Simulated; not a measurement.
# Metal on semiconductor: SiC/Zr, part 3 of 5

Wanted: barrier heights, local density of states and T(E) for SiC/Zr. The semiconductor is SiC zinc blende(111), undoped, with its far face capped by hydrogen, and the metal is Zr hcp(0001), with SiC wurtzite(0001) between them (whole bilayers). After relaxation the nearest pair at the metal is Zr–Si at 2.82 Å, at a slant. The common net has a side of 3.097 Å, which strains the semiconductor by +0.0 %, the layer between by +0.2 % and the metal by -4.1 %, against typed lattice constants near PBE's. The first steps treat the bulk crystals alone.

PBE DFT, plane waves, PAW files (the session's first sound run).

So far. Step 4 (Relaxing the interfaces): The largest force component on a free atom ends at 0.0096 eV/Å. At one or more of this run's solves the program warned of density in the dipole ramp over its bound, where dipole, forces and levels can be off.

## 5. The contact's transmission, atomic planes in the barrier 8, gap between the electrodes 12.33 Å

This step: PBE DFT, plane waves, PAW files; ballistic transmission by layer matching between semi-infinite leads.

System of this step: SiC/Zr. The cell holds 35 atoms: 11 C, 11 Si, 12 Zr and 1 H. Its edges and angles: a = 3.097 Å, b = 3.097 Å, c = 72.949 Å, α = 90.0°, β = 90.0°, γ = 120.0°. Regions: left electrode, 14 atoms (7 C and 7 Si); barrier, 8 atoms (4 C and 4 Si); right electrode, 12 atoms (12 Zr). Vacuum lies along c.

The semiconductor is one lead and the metal the other. The lead's open channels mark its band edges against the Fermi level.

File input.yaml:

```yaml
crystal:
  lattice:
    - [3.097, 0.0, 0.0]
    - [-1.5485, 2.6820806755, 0.0]
    - [0.0, 0.0, 72.9494585305]
  atoms:
    - { symbol: C, position: [0.66666667, 0.33333333, 0.1110357796] }
    - { symbol: Si, position: [0.0, 0.0, 0.1197008108] }
    - { symbol: C, position: [0.0, 0.0, 0.1456991271] }
    - { symbol: Si, position: [0.33333333, 0.66666667, 0.1543641583] }
    - { symbol: C, position: [0.33333333, 0.66666667, 0.1803624746] }
    - { symbol: Si, position: [0.66666667, 0.33333333, 0.1890275058] }
    - { symbol: C, position: [0.66666667, 0.33333333, 0.2150258221] }
    - { symbol: Si, position: [0.0, 0.0, 0.2236908533] }
    - { symbol: C, position: [0.0, 0.0, 0.2496891696] }
    - { symbol: Si, position: [0.33333333, 0.66666667, 0.2583542008] }
    - { symbol: C, position: [0.33333333, 0.66666667, 0.2843525171] }
    - { symbol: Si, position: [0.66666667, 0.33333333, 0.2930175483] }
    - { symbol: C, position: [0.66666667, 0.33333333, 0.319021687] }
    - { symbol: Si, position: [0.0, 0.0, 0.3276626445] }
    - { symbol: C, position: [0.0, 0.0, 0.3536748369] }
    - { symbol: Si, position: [0.33333333, 0.66666667, 0.3623736284] }
    - { symbol: C, position: [0.33333333, 0.66666667, 0.3884667222] }
    - { symbol: Si, position: [0.0, 0.0, 0.397152276] }
    - { symbol: C, position: [0.0, 0.0, 0.4232509128] }
    - { symbol: Si, position: [0.33333333, 0.66666667, 0.4319192558] }
    - { symbol: C, position: [0.33333333, 0.66666667, 0.4579739168] }
    - { symbol: Si, position: [0.0, 0.0, 0.4668033005] }
    - { symbol: Zr, position: [0.33333333, 0.66666667, 0.4966879543] }
    - { symbol: Zr, position: [0.66666667, 0.33333333, 0.5335363105] }
    - { symbol: Zr, position: [0.33333333, 0.66666667, 0.5710720137] }
    - { symbol: Zr, position: [0.66666667, 0.33333333, 0.608068807] }
    - { symbol: Zr, position: [0.33333333, 0.66666667, 0.6450656003] }
    - { symbol: Zr, position: [0.66666667, 0.33333333, 0.6820623936] }
    - { symbol: Zr, position: [0.33333333, 0.66666667, 0.7190591869] }
    - { symbol: Zr, position: [0.66666667, 0.33333333, 0.7560559802] }
    - { symbol: Zr, position: [0.33333333, 0.66666667, 0.7930527735] }
    - { symbol: Zr, position: [0.66666667, 0.33333333, 0.8300495668] }
    - { symbol: Zr, position: [0.33333333, 0.66666667, 0.8670463601] }
    - { symbol: Zr, position: [0.66666667, 0.33333333, 0.9040431534] }
    - { symbol: H, position: [0.66666667, 0.33333333, 0.0959568466] }
kpoints:
  mp_grid: { grid: [12, 12, 1] }
scf:
  occupations: { method: fermi_dirac, width: 0.1 }
  max_iter: 150
hamiltonian:
  xc: pbe
efield:
  axis: 3
  dipole_correction: true
output:
  transmission:
    kmesh: [18, 18]
    e_range: [-2.5, 2.5]
    de: 0.05
    leads: [[5, 7], [28, 30]]
  dos: { projected: true, e_range: [-6, 5], de: 0.05 }
  write_potential: true
  write_density: true
  volumetric_format: npy
  elf: true
```

Launch:

```
$ dft run input.yaml --threads 4 --pin off --max-ram 10240MiB --backend cpu --events-out ev --progress --plain --runs-dir out
```

Numbers of over 12 decimals in the logs are rounded to 6 here.

The log of the run:

```text
[...]
Crystal: 35 atoms, lattice volume = 605.948 Å³
Basis set: ecut = 420 eV, 11787 PW (Γ)
Bands: 152, of which v1, the nominal top of the filled ones, is band 117 counted from 1 (116 counted from 0)
Symmetry: 6 space group operations
[...]
k-points: 19 of 144 (time reversal used)
[...]
SCF iter   1: F=—  HF=-59979.673229 eV  |F-HF|=—  |Δ(HF+E_count)|=         —  Δρ=4.67e-3  dr2=6.90e0  ethr=1.77e-3  p=-0.086 e·Å  D=-2.57e-2 V/Å  ΔV_dip=1.87 eV  dr2_dipole=1.04e-1  V_vac-E_F(+/−)=4.26/2.52 eV  ⟨swp⟩=11.3  Hψ=15908  notcnv=0  defer=11
[...]
SCF iter  18: F=-59979.609346 eV  HF=-59979.609346 eV  |F-HF|=2.12e-8  |Δ(HF+E_count)|=   3.65e-9  Δρ=1.21e-6  dr2=3.86e-8  ethr=4.29e-11  p=-0.062 e·Å  D=-1.84e-2 V/Å  ΔV_dip=1.34 eV  dr2_dipole=2.69e-12  V_vac-E_F(+/−)=4.07/2.87 eV  ⟨swp⟩=23.9  Hψ=8401  notcnv=0
[...]
SCF 1 converged in 18 iterations: F = -59979.609346 eV  dr2 = 3.86e-8
[...]
transmission: 237 of 2368 steps passed
transmission: 474 of 2368 steps passed
[...]
transmission: 2368 of 2368 steps passed
WARN: The output density's exchange-correlation potential varies sharply where the density is thin. Do not read a vacuum level from v_tot or v_xc, or from such a field of the output density. On a cell that repeats whose density bears no net charge and no dipole along the vacuum's axis use v_es (v_loc + v_h of the components); under efield.dipole_correction with no amplitude use v_es + v_field, which holds any externa [...]
SCF converged after 18 iterations
Free energy (F): -59979.609346 eV
[...]
Internal energy: -59979.114503 eV  (E = F + TS)
E sigma→0 (E₀):  -59979.361925 eV
Entropy (-TS):   -0.494843 eV (-14.138 meV/atom)
Fermi energy:    9.979231 eV
Dipole field:    D = -0.018430 V/Å  (p = -0.061716 e·Å, saw-weighted, corrected)
Work function:   Φ+ = 4.0733 eV (in doubt: plateau slope 8.8e-1 eV/Å)   Φ− = 2.8685 eV (in doubt: plateau slope 1.4e-2 eV/Å)
[...]
--- Band table (eV; the first three rows and the last of 19) ---
  k-point 0: bands = [... 113 lower, 10.2770, 10.4603, 10.5814, 10.6327, 11.0211, 11.0211, 11.0264, 11.0264, ... 31 higher]
  k-point 1: bands = [... 113 lower, 10.2066, 10.2536, 10.3446, 10.4933, 10.7703, 10.7899, 10.8135, 10.8709, ... 31 higher]
  k-point 2: bands = [... 113 lower, 9.9518, 10.0007, 10.0627, 10.1822, 10.2407, 10.3410, 10.4184, 10.5270, ... 31 higher]
  k-point 18: bands = [... 113 lower, 9.1414, 9.3187, 9.3985, 9.4518, 10.0885, 10.0962, 10.0988, 10.1047, ... 31 higher]
--- Transmission ---
  basis      : 73 plane waves across, 64 finite elements along
  points     : 37, standing for a mesh of 18 x 18
  energies   : 101 from -2.500000 to 2.500000 eV about the Fermi level, 0.050000 eV apart; the leads are filled to 0.000000 eV, and channels, transmission and decay are at 0.000000 eV
  crystal 0  : C1Si1, at the sites [5, 7], period 2.5287 Å, over 21.49 Å; its Hamiltonian steps by up to 49.9 meV: too much for a lead, lay more layers or, if its atoms are ordered, name the step of that order
    offset         : up to 0.0000 Å between an atom of the period and one for which it stands
    channels       : 9.259259e-3 a spin
    conductance    : none, the energies end too early or step too widely for 300 K: set another output.transmission.e_range or a lower de, or, where they end at an eighth of basis.ecutwfc, a higher one
    slowest decay  : 0.0803 /Å at (0.4444, 0.0000)
  crystal 1  : Zr2, at the sites [28, 30], period 5.3978 Å, over 26.99 Å; its Hamiltonian steps by up to 7.5 meV
[...]
channels       : 7.191358e-1 a spin
[...]
slowest decay  : 0.0081 /Å at (0.1667, 0.0556)
  junction   : crystal 0 to crystal 1, 19.48 to 49.10 Å
    transmission   : 3.071634e-4 a spin
[...]
```

The job ended after 4.2 min (4 threads of Arm Neoverse V2, shared host; peak memory 3.2 GiB).

Numbers from this step:

* free energy: -59979.6093 eV
* Fermi energy: 9.979 eV
* level to which the leads are filled: 0 eV from the Fermi level
* transmission at the Fermi level (a spin, zone mean): 3.07e-4
* channels of the lower lead: 0.009259
* channels of the upper lead: 0.7191
* potential step in the lower lead: 49.9 meV
* potential step in the upper lead: 7.5 meV

One spin. Table of transmission, zone mean by energy, zero at the Fermi level:

```csv
energy (eV),"transmission, zone mean"
-2.50,0.205
-2.35,0.114
-2.15,0.0298
-2.00,0.00447
-1.80,3.4e-4
-1.65,0
-1.45,0
-1.30,0
-1.10,0
-0.95,0
-0.80,0
-0.60,0
-0.45,0
-0.25,0
-0.10,0
0.00,3.1e-4
0.10,7.6e-4
0.25,3.5e-4
0.45,0.00160
0.60,0.00488
0.80,0.00599
0.95,0.00515
1.10,0.00524
1.30,0.00481
1.45,0.00669
1.65,0.0322
1.80,0.0356
1.90,0.0643
2.00,0.0537
2.15,0.0752
2.25,0.0988
2.35,0.0801
2.45,0.107
2.50,0.0949
```

One spin. Table of open channels, zone mean by energy, zero at the Fermi level:

```csv
energy (eV),lower lead,upper lead
-2.400,0.972,0.833
-2.200,0.75,0.917
-2.000,0.509,0.75
-1.800,0.361,0.590
-1.600,0.157,0.590
-1.400,0,0.645
-1.200,0,0.787
-1.000,0,0.991
-0.800,0,1.18
-0.600,0,1.32
-0.400,0,0.917
-0.200,0,0.682
0.000,0.00926,0.719
0.200,0.0648,1.13
0.400,0.0648,1.21
0.600,0.139,1.16
0.800,0.176,1.12
1.000,0.213,0.991
1.200,0.306,0.840
1.400,0.343,1.02
1.600,0.472,0.997
1.800,0.528,1.13
2.000,0.602,1.26
2.200,0.639,1.20
2.400,0.769,1.13
```

Transmission over k1 and k2. At 0.0000 eV from the Fermi level.

Values in units of 1e-2, 12 rows by 16 columns, each cell a mean:
```
0.0 0.0 0.0 0.0 0.0 0.0 0.0 0.0 0.0 0.0 0.0 0.0 0.0 0.0 0.0 0.0
0.0 0.0 0.0 0.0 0.0 0.0 0.0 0.0 0.0 0.0 0.0 0.0 0.0 0.0 0.0 0.0
0.0 0.0 0.0 0.0 0.0 0.0 0.0 0.0 0.0 0.0 0.0 0.0 0.0 0.0 0.0 0.0
0.0 0.0 0.0 0.0 0.0 0.0 0.0 0.0 0.0 0.0 0.0 0.0 0.0 0.0 0.0 0.0
0.0 0.0 0.0 0.0 0.0 0.0 0.0 0.0 0.0 0.0 0.0 0.0 0.0 0.0 0.0 0.0
2.0 0.0 0.0 0.0 0.0 0.0 0.0 0.0 0.0 0.0 0.0 0.0 0.0 0.0 0.0 0.0
0.0 0.0 0.0 0.0 0.0 0.0 0.0 0.0 0.0 0.0 0.0 0.0 0.0 0.0 0.0 0.0
0.0 0.0 0.0 0.0 0.0 0.0 0.0 0.0 0.0 0.0 0.0 0.0 0.0 0.0 0.0 0.0
0.0 0.0 0.0 0.0 0.0 0.0 0.0 0.0 0.0 0.0 0.0 0.0 0.0 0.0 0.0 0.0
0.0 0.0 0.0 0.0 0.0 0.0 0.0 0.0 0.0 0.0 0.0 0.0 0.0 0.0 0.0 0.0
0.0 0.0 0.0 0.0 0.0 0.0 0.0 0.0 0.0 0.0 0.0 0.0 0.0 0.0 0.0 0.0
2.0 0.0 0.0 0.0 0.0 0.0 0.0 0.0 2.0 0.0 0.0 0.0 0.0 0.0 0.0 0.0
```
Columns: k1 (b1) from -0.5 to 0.444; rows upwards: k2 (b2) from -0.5 to 0.444.

Projected DOS an atom over height of the atomic layer and energy from the Fermi level. Layers: H C Si C Si C Si C Si C Si C Si C Si C Si C Si C Si C Si Zr Zr Zr Zr Zr Zr Zr Zr Zr Zr Zr Zr; projections on atoms miss part of the total, and the computed bands can run out at the top of the range; a column is the mean of 3 neighbouring layers, the last of those left over.

Ten even steps from '0' (0.00 states/eV) to '9' (1.73 states/eV), each cell a mean:
```
000001124445
000011235557
000000026677
000000026665
000000026777
000000039999
000000028889
000000014448
000000038887
000000027789
000000016665
010100016666
121212137777
132312156665
232323233332
132323221111
232324221111
132323220000
132322220000
122222210000
122222210000
211211110000
```
Columns: height of the atomic layer (Å) from 7.94 to 64.6 (not evenly spaced); rows upwards: energy from the Fermi level (eV) from -6 to 2.8.

ELF in the ca plane at fractional y = 0.333, with atoms of C and Si and Zr and H within 0.2 Å of it. It is the smooth field of the valence electrons, not physical close to the nuclei.

Values in units of 1e-1, 5 rows by 16 columns, each cell a mean:
```
0.0 0.0 0.0 0.0 0.0 1.6 7.5 7.3 7.7 2.7 2.6 2.9 2.4 5.7 4.9 7.1
0.0 0.0 0.0 0.0 0.0 3.5 9.7 8.3 3.9 2.3 0.4 0.7 1.4 2.5 6.1 4.7
0.0 0.0 0.0 0.0 0.0 1.7 7.6 7.3 7.6 2.7 2.5 2.8 2.4 5.6 5.0 7.0
0.0 0.0 0.0 0.0 0.0 0.1 0.9 2.5 5.9 3.5 7.1 6.5 4.0 7.0 2.8 4.1
0.0 0.0 0.0 0.0 0.0 0.1 0.7 2.3 5.8 3.5 7.1 6.6 4.0 7.0 2.7 4.0
```
Columns run along c (16.0 Å, from fractional 0.00 to 0.22 of the cell), rows up along a (3.1 Å). Atoms in or near the plane, at fractional coordinates: C at (0.11, 0.67), Si at (0.19, 0.67), C at (0.22, 0.67), H at (0.10, 0.67).

Valence density in the ca plane at fractional y = 0.333, with atoms of C and Si and Zr and H within 0.2 Å of it. It is the smooth field of the valence electrons, not physical close to the nuclei.

Ten even steps from '0' (0.0 e/Å³) to '9' (1.8 e/Å³), each cell a mean:
```
00000000000000000012344210011110001222112354
00000000000000000245797310000000001111235797
00000000000000000399998310000000001100246998
00000000000000000135687310000000001211234786
00000000000000000001244210011110011222112343
00000000000000000000122111123321112221100122
00000000000000000000011111134421112221000111
00000000000000000000122111123321111221101122
```
Columns run along c (16.0 Å, from fractional 0.01 to 0.23 of the cell), rows up along a (3.1 Å). Atoms in or near the plane, at fractional coordinates: C at (0.11, 0.67), Si at (0.19, 0.67), C at (0.22, 0.67), H at (0.10, 0.67).

Electrostatic potential energy in the ca plane at fractional y = 0.333, with atoms of C and Si and Zr and H within 0.2 Å of it. With pseudopotentials it is smooth inside the atoms' cores, unlike the true potential.

Ten even steps from '0' (-33 eV) to '9' (12 eV), each cell a mean:
```
99999889999989999998999988899985214799988899
99999999999999999999999999999861000589999999
99999999999999999999999999999850000489999999
99999999999999999999999999999961000589999999
99999889999988999998899987889986335799987889
89988778998777899877789875679998888999865679
89987678998767899876788864579999999999864579
89988778998878899887789876689998778999876689
```
Columns run along c (16.0 Å, from fractional 0.37 to 0.59 of the cell; values clipped at the 3rd and 97th percentile), rows up along a (3.1 Å). Atoms in or near the plane, at fractional coordinates: Zr at (0.53, 0.67).

The semiconductor's channels close between -1.45 and +0.00 eV. In the worse lead the potential repeats within 50 meV, which the program flags as too much for a lead, so a field runs through the lead, as a polar stacking gives, or the lead is short. At one or more of this run's solves the program warned of density in the dipole ramp over its bound, where dipole, forces and levels can be off.

(Continued in part 4 of 5.)

[Logs are printed without paths, hosts, clocks, repeated set-up lines and the standing remarks that a program may print on its own settings, such as how far it seeks lower states.]

[Hosts, paths, dates, database ids (printed as entryN), source tags and the programs' standing remarks are cut or masked in the printed files.]
